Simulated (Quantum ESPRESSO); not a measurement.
# Carriers in SiC (6H polytype, cell built by hand), part 4 of 8

How do electrons and holes move in SiC (6H polytype, cell built by hand)? Find the band edges, their curvature and the transport coefficients against doping.

Quantum ESPRESSO 7.5; DFT PBEsol, scalar-relativistic, plane waves, GBRV ultrasoft pseudopotentials.

So far, gap on the ground-state mesh (eV): step 2 (a first look on a coarse mesh) 1.91; step 3 (relaxation) 2.01. The relaxed cell has a = 3.079, c = 15.105 Å (conventional setting).

## Step 5: Band mesh and path

A mesh of 18×18×4 points at fixed density shows where the extrema lie and feeds the interpolation.

nscf.in

```
&control
  verbosity = 'high'
   calculation = 'nscf'
   prefix = 'x'
   outdir = './tmp'
   pseudo_dir = './pseudo'
/
&system
  nbnd = 42
   ibrav = 0
   nat = 12
   ntyp = 2
   ecutwfc = 45.0
   ecutrho = 270.0
   occupations = 'fixed'
/
&electrons
  diago_full_acc = .true.
  diago_thr_init = 1.0d-9
   conv_thr = 1.0d-12
   mixing_beta = 0.7
   electron_maxstep = 100
/
ATOMIC_SPECIES
 Si     28.0850  Si.upf
 C      12.0110  C.upf
CELL_PARAMETERS angstrom
     3.078603845    0.000000000    0.000000000
    -1.539301922    2.666149138    0.000000000
     0.000000000    0.000000000   15.105109465
ATOMIC_POSITIONS crystal
 Si     0.000000000   0.000000000  -0.000035801
 Si     0.333333333   0.666666667   0.166686323
 Si     0.666666667   0.333333333   0.333180140
 Si     0.000000000   0.000000000   0.499964199
 Si     0.666666667   0.333333333   0.666686323
 Si     0.333333333   0.666666667   0.833180140
 C      0.000000000   0.000000000   0.125313510
 C      0.333333333   0.666666667   0.291681486
 C      0.666666667   0.333333333   0.458174342
 C      0.000000000   0.000000000   0.625313510
 C      0.666666667   0.333333333   0.791681486
 C      0.333333333   0.666666667   0.958174342
K_POINTS automatic
 18 18 4 0 0 0
```

The run is started by

```sh
OMP_NUM_THREADS=1 mpirun -n 4 pw.x -nk 4 -in nscf.in > nscf.out
```

What it wrote:

```text
[banner, memory and clock lines left out]
Program PWSCF v.7.5

     Atomic positions and unit cell read from directory:
     ./tmp/x.save/

     Message from routine setup:
     using ibrav=0 with symmetry is DISCOURAGED, use correct ibrav instead

     G-vector sticks info

     bravais-lattice index     =            0
     lattice parameter (alat)  =       5.8177  a.u.
     unit-cell volume          =     836.6787 (a.u.)^3
     number of atoms/cell      =           12
     number of atomic types    =            2
     number of electrons       =        48.00
     number of Kohn-Sham states=           42
     kinetic-energy cutoff     =      45.0000  Ry
     charge density cutoff     =     270.0000  Ry
     Exchange-correlation= SLA  PW   PSX  PSC
                           (   1   4  10   8   0   0   0)

     celldm(1)=   5.817718  celldm(2)=   0.000000  celldm(3)=   0.000000
     celldm(4)=   0.000000  celldm(5)=   0.000000  celldm(6)=   0.000000

     crystal axes: (cart. coord. in units of alat)
               a(1) = (   1.000000   0.000000   0.000000 )
               a(2) = (  -0.500000   0.866025   0.000000 )
               a(3) = (   0.000000   0.000000   4.906480 )

     reciprocal axes: (cart. coord. in units 2 pi/alat)
               b(1) = (  1.000000  0.577350 -0.000000 )
               b(2) = (  0.000000  1.154701  0.000000 )
               b(3) = (  0.000000 -0.000000  0.203812 )

     PseudoPot. # 1 for Si read from file:
     ./pseudo/Si.upf
     Pseudo is Ultrasoft + core correction, Zval =  4.0
     Using radial grid of  899 points,  6 beta functions with:
                l(1) =   0
                l(2) =   0
                l(3) =   1
                l(4) =   1
                l(5) =   2
                l(6) =   2
     Q(r) pseudized with  8 coefficients,  rinner =    0.900   0.900   0.900
                                                       0.900   0.900

     PseudoPot. # 2 for C  read from file:
     ./pseudo/C.upf
     Pseudo is Ultrasoft + core correction, Zval =  4.0
     Using radial grid of  721 points,  4 beta functions with:
                l(1) =   0
                l(2) =   0
                l(3) =   1
                l(4) =   1
     Q(r) pseudized with  8 coefficients,  rinner =    1.100   1.100   1.100

     atomic species   valence    mass     pseudopotential
     Si                4.00    28.08500     Si( 1.00)
     C                 4.00    12.01100     C ( 1.00)

     12 Sym. Ops. (no inversion) found ( 6 have fractional translation)

   Cartesian axes

     site n.     atom                  positions (alat units)
         1        Si     tau(   1) = (   0.0000000   0.0000000  -0.0001757  )
         2        Si     tau(   2) = (  -0.0000000   0.5773503   0.8178432  )
         3        Si     tau(   3) = (   0.5000000   0.2886751   1.6347418  )
         4        Si     tau(   4) = (   0.0000000   0.0000000   2.4530645  )
         5        Si     tau(   5) = (   0.5000000   0.2886751   3.2710834  )
         6        Si     tau(   6) = (  -0.0000000   0.5773503   4.0879820  )
         7        C      tau(   7) = (   0.0000000   0.0000000   0.6148483  )
         8        C      tau(   8) = (  -0.0000000   0.5773503   1.4311295  )
         9        C      tau(   9) = (   0.5000000   0.2886751   2.2480234  )
        10        C      tau(  10) = (   0.0000000   0.0000000   3.0680885  )
        11        C      tau(  11) = (   0.5000000   0.2886751   3.8843697  )
        12        C      tau(  12) = (  -0.0000000   0.5773503   4.7012636  )

   Crystallographic axes

     site n.     atom                  positions (cryst. coord.)
         1        Si     tau(   1) = (  0.0000000  0.0000000 -0.0000358  )
         2        Si     tau(   2) = (  0.3333333  0.6666667  0.1666863  )
         3        Si     tau(   3) = (  0.6666667  0.3333333  0.3331801  )
         4        Si     tau(   4) = (  0.0000000  0.0000000  0.4999642  )
         5        Si     tau(   5) = (  0.6666667  0.3333333  0.6666863  )
         6        Si     tau(   6) = (  0.3333333  0.6666667  0.8331801  )
         7        C      tau(   7) = (  0.0000000  0.0000000  0.1253135  )
         8        C      tau(   8) = (  0.3333333  0.6666667  0.2916815  )
         9        C      tau(   9) = (  0.6666667  0.3333333  0.4581743  )
        10        C      tau(  10) = (  0.0000000  0.0000000  0.6253135  )
        11        C      tau(  11) = (  0.6666667  0.3333333  0.7916815  )
        12        C      tau(  12) = (  0.3333333  0.6666667  0.9581743  )

     number of k points=   111
                       cart. coord. in units 2pi/alat
        k(    1) = (   0.0000000   0.0000000   0.0000000), wk =   0.0015432
        k(    2) = (   0.0000000   0.0000000   0.0509530), wk =   0.0030864
        k(    3) = (   0.0000000   0.0000000  -0.1019060), wk =   0.0015432
        k(    4) = (   0.0000000   0.0641500   0.0000000), wk =   0.0092593
        k(    5) = (   0.0000000   0.0641500   0.0509530), wk =   0.0185185
        k(    6) = (   0.0000000   0.0641500  -0.1019060), wk =   0.0092593
        [...]

                       cryst. coord.
        k(    1) = (   0.0000000   0.0000000   0.0000000), wk =   0.0015432
        k(    2) = (   0.0000000   0.0000000   0.2500000), wk =   0.0030864
        k(    3) = (   0.0000000   0.0000000  -0.5000000), wk =   0.0015432
        k(    4) = (   0.0000000   0.0555556   0.0000000), wk =   0.0092593
        k(    5) = (   0.0000000   0.0555556   0.2500000), wk =   0.0185185
        k(    6) = (   0.0000000   0.0555556  -0.5000000), wk =   0.0092593
        [...]

     Dense  grid:    62741 G-vectors     FFT dimensions: (  32,  32, 150)

     Smooth grid:    34261 G-vectors     FFT dimensions: (  25,  25, 128)

     Dynamical RAM for                 wfc:       2.73 MB

     Dynamical RAM for     wfc (w. buffer):       2.73 MB

     Dynamical RAM for           str. fact:       1.91 MB

     Dynamical RAM for           local pot:       0.00 MB

     Dynamical RAM for          nlocal pot:      10.15 MB

     Dynamical RAM for                qrad:       2.64 MB

     Dynamical RAM for          rho,v,vnew:       6.39 MB

     Dynamical RAM for           G-vectors:       3.85 MB

     Dynamical RAM for          h,s,v(r/c):       0.32 MB

     Dynamical RAM for          <psi|beta>:       0.10 MB

     Dynamical RAM for                 psi:       5.47 MB

     Dynamical RAM for                hpsi:       5.47 MB

     Dynamical RAM for                spsi:       5.47 MB

     Dynamical RAM for      wfcinit/wfcrot:       5.51 MB

     Dynamical RAM for           addusdens:      46.67 MB

     The potential is recalculated from file :
     ./tmp/x.save/charge-density

     Starting wfcs are   48 randomized atomic wfcs

     Band Structure Calculation
     Davidson diagonalization with overlap

     Computing kpt #:     1  of    28 on this pool

     Computing kpt #:     2  of    28 on this pool

     Computing kpt #:     3  of    28 on this pool

     Computing kpt #:     4  of    28 on this pool

     Computing kpt #:     5  of    28 on this pool

     Computing kpt #:     6  of    28 on this pool

     Computing kpt #:     7  of    28 on this pool

     Computing kpt #:     8  of    28 on this pool

     Computing kpt #:     9  of    28 on this pool

     Computing kpt #:    10  of    28 on this pool

     Computing kpt #:    11  of    28 on this pool

     Computing kpt #:    12  of    28 on this pool

     Computing kpt #:    13  of    28 on this pool

     Computing kpt #:    14  of    28 on this pool

     Computing kpt #:    15  of    28 on this pool

     Computing kpt #:    16  of    28 on this pool

[...]
Computing kpt #:    21  of    28 on this pool

     Computing kpt #:    22  of    28 on this pool

     Computing kpt #:    23  of    28 on this pool

     Computing kpt #:    24  of    28 on this pool

     Computing kpt #:    25  of    28 on this pool

     Computing kpt #:    26  of    28 on this pool

     Computing kpt #:    27  of    28 on this pool

     Computing kpt #:    28  of    28 on this pool

     ethr =  1.00E-09,  avg # of iterations = 51.9

     End of band structure calculation

          k = 0.0000 0.0000 0.0000 (  4261 PWs)   bands (ev):

    -6.0197  -5.4955  -5.4600  -3.9541  -3.9257  -2.4108   0.8072   3.1841
     3.2217   7.0235   7.0496   8.3110   8.3110   8.4983   8.4983   8.6082
     8.6082   9.0786   9.0786   9.1596   9.1596   9.4281   9.4641   9.4641
    14.5913  14.7593  15.1710  15.6817  15.7355  16.0736  16.3101  16.3101
    16.5443  16.5443  16.7614  16.8426  16.8426  17.0009  17.0009  17.3545
    17.3545  17.4956

          k = 0.0000 0.0000 0.0510 (  4297 PWs)   bands (ev):

    -5.9856  -5.7141  -5.1774  -4.4017  -3.4498  -2.5743   1.0260   2.3386
     4.1334   6.0787   7.9304   8.3261   8.3261   8.4393   8.4393   8.6890
     8.6890   8.9662   8.9662   9.2306   9.2600   9.2600   9.4390   9.4390
    14.6087  14.7225  15.2417  15.5814  15.8534  16.1275  16.3348  16.3348
    16.4949  16.4949  16.7436  16.8707  16.8707  16.9908  16.9908  17.0835
    17.4105  17.4105

          k = 0.0000 0.0000-0.1019 (  4284 PWs)   bands (ev):

    -5.8834  -5.8834  -4.8173  -4.8173  -2.9682  -2.9682   1.5850   1.5850
     5.1007   5.1007   8.3703   8.3703   8.3703   8.3703   8.6940   8.6940
     8.8221   8.8221   8.8221   8.8221   9.3675   9.3675   9.3675   9.3675
    14.6574  14.6574  15.4015  15.4015  16.0833  16.0833  16.4040  16.4040
    16.4040  16.4040  16.7747  16.7747  16.9366  16.9366  16.9366  16.9366
    17.5535  17.5535

          k = 0.0000 0.0642 0.0000 (  4271 PWs)   bands (ev):

    -5.9658  -5.4423  -5.4066  -3.9035  -3.8750  -2.3652   0.8571   3.2202
     3.2580   7.0087   7.0381   7.9831   8.1962   8.2096   8.3165   8.4131
     8.5081   8.8691   8.9532   9.0383   9.1101   9.2551   9.3927   9.4453
    14.7824  14.9533  15.3015  15.7882  15.8418  16.0793  16.1711  16.3500
    16.4426  16.6123  16.7158  16.8445  16.8828  16.9908  17.0531  17.1060
    17.4757  17.6289

     [... levels at further points cut ...]
          k = 0.3333 0.5774-0.1019 (  4272 PWs)   bands (ev):

    -1.4326  -1.4326  -1.2990  -1.2990  -1.2533  -1.2533   1.9673   1.9673
     2.1322   2.1322   2.5245   2.5245   3.6194   3.6194   4.1557   4.1557
     4.5685   4.5685   6.3855   6.3855   6.7985   6.7985   7.1814   7.1814
    13.0177  13.0177  13.7126  13.7126  14.8566  14.8566  16.7399  16.7399
    17.9855  17.9855  18.6896  18.6896  19.5682  19.5682  19.7938  19.7938
    19.9905  19.9905

     highest occupied, lowest unoccupied level (ev):     9.4641   11.3795

     XML data file, pseudopotentials, collected wavefunctions
```

Run time: 97 s. Hardware: 4 MPI ranks of Arm Neoverse V1, shared host; peak memory 0.1 GiB.

Numbers from this step:

```yaml
gap_on_the_band_mesh: 1.915 eV
```

(Part 4 of 8 ends here.)

[Launcher and loader lines and one remark on files are left out of these logs.]

[Logs are printed without paths, hosts, clocks, repeated set-up lines and the standing remarks that a program may print on its own settings, such as how far it seeks lower states.]

[Hosts, paths, dates, database ids (printed as entryN), source tags and the programs' standing remarks are cut or masked in the printed files.]
